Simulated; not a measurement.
# KTiS2 in the alpha-NaFeO2 structure: Coulomb interactions for a low-energy model

How strongly does the rest of the crystal screen the Ti shell of KTiS2 in the alpha-NaFeO2 structure?

Program: an electronic-structure code. Level of theory: PBE, without spin polarisation; plane waves, no spin–orbit coupling. Results are calculated unless marked as measured.

This account leaves out most program logs.

### Step 1. The structure

It takes space group R-3m (No. 166, trigonal). The conventional cell has a = 3.691 Å, b = 3.691 Å, c = 21.437 Å, α = 90.00°, β = 90.00°, γ = 120.00°. Nearest to K lie 6 S at 3.07 Å. Ti has 6 S at 2.53 Å nearest. Nearest to S lie 3 Ti at 2.53 Å and 3 K at 3.07 Å. alpha-NaFeO2 prototype, lattice guessed from radii. Farther neighbours and most contacts between anions are not listed.

This cell was built for the study (alpha-NaFeO2 prototype, lattice guessed from radii), not taken from an experiment; the compound need not form in this structure.

The cell was relaxed beforehand under PBE with U = 1.95 eV on Ti d, ortho-atomic projectors, D3(BJ) dispersion, from parallel moments.

### Step 2. Ground state and band groups

Constrained RPA removes the screening that the model will treat itself, so the target bands must be set apart from the rest. This run gives the bands on the mesh of the screening.

Input file input.yaml:

```yaml
crystal:
  lattice:
    - [1.845700692, 1.065615791, 7.145709709]
    - [-1.845700692, 1.065615791, 7.145709709]
    - [0.0, -2.131231582, 7.145709709]
  atoms:
    - { symbol: K, position: [0.0, 0.0, 0.0] }
    - { symbol: Ti, position: [0.5, 0.5, 0.5] }
    - { symbol: S, position: [0.230093726, 0.230093726, 0.230093726] }
    - { symbol: S, position: [0.769906274, 0.769906274, 0.769906274] }
kpoints:
  mp_grid: { grid: [6, 6, 6] }
hamiltonian:
  xc: pbe
scf:
  occupations: { method: fermi_dirac, width: 0.1 }
  n_extra_bands: 16
output:
  eigenvalues: true
  hubbard:
    sites: [{ species: Ti, l: d }, { species: S, l: p }]
    band_weights: true
  write_density: true
  write_potential: true
  elf: true
  volumetric_format: npy
magnetization:
  spin_polarized: false
```

Launch:

```
$ dft run input.yaml --threads 4 --pin off --max-ram 8192MiB --backend cpu --events-out ev --progress --plain --runs-dir out
```

Wall time 1.3 s (4 threads of Arm Neoverse V2, shared host); peak memory 0.41 GiB.

Groups of bands that stay apart from their neighbours at every point of the mesh, lie near the Fermi energy and have the count of the wanted orbitals are tried as targets; a window chosen by its count alone comes last.

Valence density in the ac plane of the conventional cell at fractional y = 0.000, with atoms of K and Ti and S within 0.2 Å of it. It is the smooth field of the valence electrons, not physical close to the nuclei.

Values in units of 1e0 e/Å³, 24 rows by 14 columns, each cell a mean:
```
2.7 2.3 1.3 0.5 0.2 0.1 0.0 0.0 0.0 0.1 0.3 0.7 1.7 2.5
0.1 0.1 0.1 0.1 0.1 0.2 0.2 0.2 0.2 0.1 0.1 0.1 0.1 0.1
0.0 0.0 0.1 0.1 0.2 0.3 0.4 0.5 0.4 0.3 0.2 0.1 0.1 0.0
0.1 0.1 0.1 0.1 0.2 0.2 0.3 0.3 0.3 0.2 0.1 0.1 0.1 0.1
0.7 0.7 0.6 0.4 0.3 0.2 0.2 0.2 0.2 0.2 0.3 0.5 0.6 0.7
0.5 0.9 1.1 0.7 0.4 0.2 0.1 0.1 0.1 0.2 0.5 0.9 1.1 0.7
0.7 0.6 0.4 0.3 0.1 0.1 0.1 0.1 0.1 0.1 0.2 0.3 0.5 0.6
0.1 0.1 0.1 0.1 0.1 0.1 0.2 0.2 0.2 0.1 0.1 0.1 0.1 0.1
0.0 0.0 0.0 0.0 0.1 0.1 0.2 0.2 0.2 0.1 0.1 0.0 0.0 0.0
0.0 0.0 0.1 0.1 0.1 0.2 0.2 0.2 0.2 0.1 0.1 0.1 0.0 0.0
0.2 0.2 0.2 0.2 0.2 0.3 0.4 0.4 0.3 0.3 0.2 0.2 0.2 0.2
6.6 5.2 2.3 0.6 0.2 0.2 0.2 0.2 0.2 0.2 0.3 1.0 3.5 5.9
4.9 3.7 1.6 0.5 0.2 0.2 0.2 0.2 0.2 0.2 0.3 0.7 2.4 4.3
0.1 0.1 0.1 0.2 0.2 0.3 0.3 0.4 0.3 0.3 0.2 0.1 0.1 0.1
0.0 0.0 0.0 0.1 0.1 0.1 0.1 0.2 0.1 0.1 0.1 0.1 0.0 0.0
0.0 0.0 0.0 0.0 0.1 0.1 0.2 0.2 0.2 0.1 0.1 0.0 0.0 0.0
0.1 0.1 0.1 0.1 0.1 0.1 0.1 0.2 0.1 0.1 0.1 0.1 0.1 0.1
0.8 0.8 0.6 0.4 0.2 0.1 0.1 0.1 0.1 0.1 0.2 0.4 0.7 0.8
0.5 0.9 1.1 0.7 0.4 0.2 0.1 0.1 0.1 0.2 0.5 0.9 1.1 0.7
0.6 0.5 0.4 0.3 0.2 0.2 0.2 0.2 0.2 0.2 0.2 0.3 0.5 0.6
0.1 0.1 0.1 0.1 0.2 0.3 0.3 0.3 0.3 0.2 0.2 0.1 0.1 0.1
0.0 0.0 0.1 0.1 0.2 0.3 0.4 0.4 0.4 0.3 0.2 0.1 0.1 0.0
0.3 0.2 0.1 0.1 0.1 0.1 0.1 0.1 0.1 0.1 0.1 0.1 0.2 0.2
3.3 2.9 1.8 0.7 0.2 0.1 0.0 0.0 0.0 0.1 0.3 1.0 2.3 3.1
```
Columns run along a (3.7 Å), rows up along c (21.4 Å), edges of the conventional cell, whose origin can differ from the input's. Atoms in or near the plane, at fractional coordinates: K at (0.00, 0.00), Ti at (0.00, 0.50), S at (0.00, 0.23), S at (0.00, 0.77).

ELF in the ac plane of the conventional cell at fractional y = 0.000, with atoms of K and Ti and S within 0.2 Å of it. It is the smooth field of the valence electrons, not physical close to the nuclei.

Ten even steps from '_' (0.01) to '@' (0.84), each cell a mean:
```
@@@@%%**--____..__..==##@@@@
........--++####**==::......
____..--**%%@@@@%%##++::..__
::::....::::::::::::::..::::
##%%%%##==::..__..--++##%%%%
::++@@@@%%++::..--##@@@@##==
@@@@%%##==::______::++##@@@@
--::..__..--====--::____..--
________..::::::::..________
____..::--==++++++==--::..__
....::==**%%%%%%%%##++--....
==++++::..--======::::--++==
==++==::::==++++++--::--++==
__..::==**%%%%%%%%##++--....
____....::----------::..____
________..::--==--::________
++==::....::------......--==
@@@@@@%%++::____..==**%%@@@@
::++@@@@%%++::..--**@@@@##==
######++--..______::==**####
......::::--====----::......
____..--**%%@@@@@@##++::..__
--::....::==++**++--....::--
%%@@@@##==________..++%%@@@@
```
Columns run along a (3.7 Å), rows up along c (21.4 Å), edges of the conventional cell, whose origin can differ from the input's. Atoms in or near the plane, at fractional coordinates: K at (0.00, 0.00), Ti at (0.00, 0.50), S at (0.00, 0.23), S at (0.00, 0.77).

### Step 3. Target: d shell, bands v1 to c4 (loose bound)

The whole shell is the model, so no transition inside it screens. The screening is solved for all empty bands at once, to a loose bound.

Edit input.yaml of step 2 so:

```diff
@@ -19,9 +19,7 @@
   eigenvalues: true
-  hubbard:
-    sites: [{ species: Ti, l: d }, { species: S, l: p }]
-    band_weights: true
-  write_density: true
-  write_potential: true
-  elf: true
-  volumetric_format: npy
+  crpa:
+    kmesh: [6, 6, 6]
+    target_bands: [v1, c4]
+    projections: [{ species: Ti, l: d }]
+    accuracy: low
 magnetization:
```

Elapsed: 13 min, on 4 threads; peak memory 1 GiB; 50 min of CPU time.

On average 77 % of these bands' weight lies on the d shell and 15 % on ligand p.

crpa.toml:

```text
format = "dft-crpa/5"
scheme = "band"
gauge = "projected_orbitals"
pair_densities = "all_electron"
channels = "unpolarised"
target_bands = [17, 21] # 1-based inclusive; [v1, c4]
n_wann = 5
kmesh = [6, 6, 6]
coulomb_singularity = "probe_charge" # how the value at q + G = 0 is made
n_bands = 42 # of the sum over states
n_bands_solved = 47 # n_bands and the guard bands above it
multiplets_cut = [] # where n_bands ends inside a multiplet, whose members the sum reads at an even weight
ecut_chi_ev = 136.0 # of the sum over states
n_g_chi_min = 290 # of the sum over states
n_g_chi_max = 320 # of the sum over states
occupation_method = "tetrahedron_uncorrected" # the fill of the pass's bands
window_electrons = 1.0000000000000044
eps_inv_head = 0.17714344400866502 # over all bands where the run has bounds, under no bound itself
head_ev = 0.17166290597699213 # what the value at q + G = 0 adds to the screened u_ev, u_prime_ev and u_bar_ev
gauge_min_gram_eig = 0.5495391791982845
accuracy = "low"
bounded_pairs = "on_site"
relative_bound_asked = 0.05 # of a bounded pair's interaction with itself less a negative term about q + G = 0
relative_bound = 0.029350696512061156 # the widest that a transfer ended at; inf where a lower bound tells none
atom_cut_share = 0.01261788887596377 # the most of relative_bound that the cut of the atoms' weakest response takes off q + G = 0
n_iterations_per_q = [2, 1, 1, 1, 1, 1, 1, 1, 1, 1, 1, 1, 1, 1, 1, 1, 1, 1, 1, 1, 1, 1, 1, 1, 1, 1, 1, 1, 1, 1, 1, 1, 1, 1, 1, 1, 1, 1, 1, 1, 1, 1, 1, 1, 1, 1, 1, 1, 1, 1, 1, 1, 1, 1, 1, 1, 1, 1, 1, 1, 1, 1, 1, 1, 1, 1, 1, 1, 1, 1, 1, 1, 1, 1, 1, 1, 1, 1, 1, 1, 1, 1, 1, 1, 1, 1, 1, 1, 1, 1, 1, 1, 1, 1, 1, 1, 1, 1, 1, 1, 1, 1, 1, 1, 1, 1, 1, 1, 1, 1, 1, 1, 1, 1, 1, 1, 1, 1, 1, 1, 1, 1, 1, 1, 1, 1, 1, 1, 1, 1, 1, 1, 1, 1, 1, 1, 1, 1, 1, 1, 1, 1, 1, 1, 1, 1, 1, 1, 1, 1, 1, 1, 1, 1, 1, 1, 1, 1, 1, 1, 1, 1, 1, 1, 1, 1, 1, 1, 1, 1, 1, 1, 1, 1, 1, 1, 1, 1, 1, 1, 1, 1, 1, 1, 1, 1, 1, 1, 1, 1, 1, 1, 1, 1, 1, 1, 1, 1, 1, 1, 1, 1, 1, 1, 1, 1, 1, 1, 1, 1, 1, 1, 1, 1, 1, 1] # Sternheimer iterations of each transfer, or of the one that it is turned from
solved_q = [0, 1, 2, 3, 7, 8, 9, 10, 11, 14, 15, 16, 21, 43, 44, 45, 46, 47, 50, 51, 52, 53, 57, 58, 59, 64, 86, 87, 88, 93, 94, 129] # counted from 0 in that order: the transfers that were solved themselves
n_responses = 4604 # of points of the mesh and spins, over the transfers in solved_q
omitted_band_gap_ev = 14.462202572121637 # the levels above the bands read over the highest of their spin channel that holds electrons, at the least
largest_band_residual_ev = 2.2666521247729004e-6
dielectric_floor = 0.9247679248187906 # under the dielectric matrices' eigenvalues off q + G = 0

[[shells]]
site = 1 # counted from 0, as a deck's `site` is
l = "d"
label = "3D" # of the pseudo-atomic shell
wannier_functions = [1, 2, 3, 4, 5] # counted from 1, as the tensor files' indices are
mr = [1, 2, 3, 4, 5] # each function's real harmonic by wannier90's number, 1 to 2l+1, in the order of wannier_functions

[shells.screened]
u_ev = 2.6854099769235416
u_prime_ev = 2.055935683045793
j_ev = 0.3191808623644239
u_bar_ev = 2.1818305418213426
j_bar_ev = 0.44507572113997357

[shells.screened_half_width]
u_ev = 0.0591839527519288
u_prime_ev = 0.05911925786945151
j_ev = 0.004851433305846454
u_bar_ev = 0.05165176826585806
j_bar_ev = 0.006734479427364139

[shells.bare]
v_ev = 13.218857448281065
v_prime_ev = 12.370000359600564
j_ev = 0.43600087379214036
v_bar_ev = 12.539771777336664
j_bar_ev = 0.6057722915282407
```

```
shell  U (eV)  U′ (eV)  J (eV)  bare U (eV)  bare J (eV)
Ti2 d    2.69     2.06    0.32        13.22         0.44
```

### Step 4. Target: d shell, bands v1 to c4 (sum over bands, screening cutoff 136 eV, 20 empty bands)

The whole shell is the model, so no transition inside it screens. The screening is summed over a limited number of empty bands, which is cheaper and leaves a tail out.

Edit input.yaml of step 3 so:

```diff
@@ -23,3 +23,5 @@
     projections: [{ species: Ti, l: d }]
-    accuracy: low
+    accuracy: sum_over_states
+    n_empty_bands: 20
+    ecut_chi: 136
 magnetization:
```

Run time: 88 s. Hardware: 4 threads; peak memory 0.75 GiB.

On average 77 % of these bands' weight lies on the d shell and 15 % on ligand p.

crpa.toml:

```text
format = "dft-crpa/5"
scheme = "band"
gauge = "projected_orbitals"
pair_densities = "all_electron"
channels = "unpolarised"
target_bands = [17, 21] # 1-based inclusive; [v1, c4]
n_wann = 5
kmesh = [6, 6, 6]
coulomb_singularity = "probe_charge" # how the value at q + G = 0 is made
n_bands = 37 # of the sum over states
n_bands_solved = 42 # n_bands and the guard bands above it
multiplets_cut = [] # where n_bands ends inside a multiplet, whose members the sum reads at an even weight
ecut_chi_ev = 136.0 # of the sum over states
n_g_chi_min = 290 # of the sum over states
n_g_chi_max = 320 # of the sum over states
occupation_method = "tetrahedron_uncorrected" # the fill of the pass's bands
window_electrons = 1.0000000000000053
eps_inv_head = 0.17982091688704782 # over all bands where the run has bounds, under no bound itself
head_ev = 0.1740288710835277 # what the value at q + G = 0 adds to the screened u_ev, u_prime_ev and u_bar_ev
gauge_min_gram_eig = 0.5495391792756649
accuracy = "sum_over_states" # no bound

[[shells]]
site = 1 # counted from 0, as a deck's `site` is
l = "d"
label = "3D" # of the pseudo-atomic shell
wannier_functions = [1, 2, 3, 4, 5] # counted from 1, as the tensor files' indices are
mr = [1, 2, 3, 4, 5] # each function's real harmonic by wannier90's number, 1 to 2l+1, in the order of wannier_functions

[shells.screened]
u_ev = 2.8805225675031703
u_prime_ev = 2.1683168939594086
j_ev = 0.3608240683078531
u_bar_ev = 2.310758028668161
j_bar_ev = 0.5032652030166054

[shells.bare]
v_ev = 13.218857448304965
v_prime_ev = 12.370000359542136
j_ev = 0.4360008737755113
v_bar_ev = 12.539771777294701
j_bar_ev = 0.605772291528077
```

```
shell  U (eV)  U′ (eV)  J (eV)  bare U (eV)  bare J (eV)
Ti2 d    2.88     2.17    0.36        13.22         0.44
```

### Step 5. Target: tried as d shell, bands v1 to c4 (tighter bound)

This window is tried by its count of bands; whether the orbitals span it shows in the run. The bound on the screening is tightened.

Edit input.yaml of step 4 so:

```diff
@@ -23,5 +23,3 @@
     projections: [{ species: Ti, l: d }]
-    accuracy: sum_over_states
-    n_empty_bands: 20
-    ecut_chi: 136
+    accuracy: medium
 magnetization:
```

Run time: 20 min. Hardware: 4 threads; peak memory 1.1 GiB.

The run was stopped unfinished when the time set aside for it ran out, so what it printed is not taken as a result.

### Step 6. Target: tried as d shell with ligand p, bands v7 to c4 (loose bound)

This window is tried by its count of bands; whether the orbitals span it shows in the run. The screening is solved for all empty bands at once, to a loose bound.

Edit input.yaml of step 5 so:

```diff
@@ -21,5 +21,5 @@
     kmesh: [6, 6, 6]
-    target_bands: [v1, c4]
-    projections: [{ species: Ti, l: d }]
-    accuracy: medium
+    target_bands: [v7, c4]
+    projections: [{ species: Ti, l: d }, { species: S, l: p }]
+    accuracy: low
 magnetization:
```

The job ended after 9.8 min (4 threads; peak memory 1.2 GiB).

The run was stopped unfinished when the time set aside for it ran out, so what it printed is not taken as a result.

### Step 7. Target: a window that need not be isolated, bands v3 to c2 (loose bound)

Edit input.yaml of step 6 so:

```diff
@@ -21,4 +21,4 @@
     kmesh: [6, 6, 6]
-    target_bands: [v7, c4]
-    projections: [{ species: Ti, l: d }, { species: S, l: p }]
+    target_bands: [v3, c2]
+    projections: [{ species: Ti, l: d }]
     accuracy: low
```

The job ended after 2.8 s (4 threads; peak memory 0.62 GiB).

The ground state converged, but the program refused the screening step: “cRPA refused: cRPA: at k-index 0 (counted from 0) a combination of the orbitals of projections has almost no weight in target_bands (least eigenvalue of their Gram matrix -4.34e-16, under 1e-3); select orbitals that those bands are made of”.

### Step 8. Side by side

```
 target                                                 settings  U(Ti) (eV)  J (eV)  U over bare U  CPU time
d shell                                              loose bound        2.69    0.32           0.20    50 min
d shell  sum over bands, screening cutoff 136 eV, 20 empty bands        2.88    0.36           0.22   5.5 min
```

### Step 9. Outcome

```json
{
 "U(Ti), d shell": "2.69 eV",
 "J(Ti), d shell": "0.319 eV"
}
```

In words: For Ti in KTiS2 in the alpha-NaFeO2 structure the d shell model has U = 2.69 eV and J = 0.32 eV. In the d shell model screening cuts U from 13.2 to 2.69 eV, while J keeps 73 % of its bare value, since exchange moves no net charge and is hard to screen. The plain sum over bands gives 2.88 eV, +7 % from the bounded value, at 0.11 times its CPU time. The open shell is treated without spin polarisation, as is usual for a model's starting point; a magnetic state would screen otherwise. The values are static and belong to projected orbitals on a coarse mesh, with which they are not converged; they are not the U of linear response. The cell was built from a prototype and relaxed; a distortion that needs a larger cell, or another structure that the compound may prefer, is not captured.

[Logs and program files are shortened in this print: banners, set-up blocks, solver, clock and traceback lines can be left out without a mark of their own.]

[Logs are printed without paths, hosts, clocks, repeated set-up lines and the standing remarks that a program may print on its own settings, such as how far it seeks lower states.]

[Hosts, paths, dates, database ids (printed as entryN), source tags and the programs' standing remarks are cut or masked in the printed files.]

[Where a cell is said to come from a database of computed structures, the database is the Materials Project.]
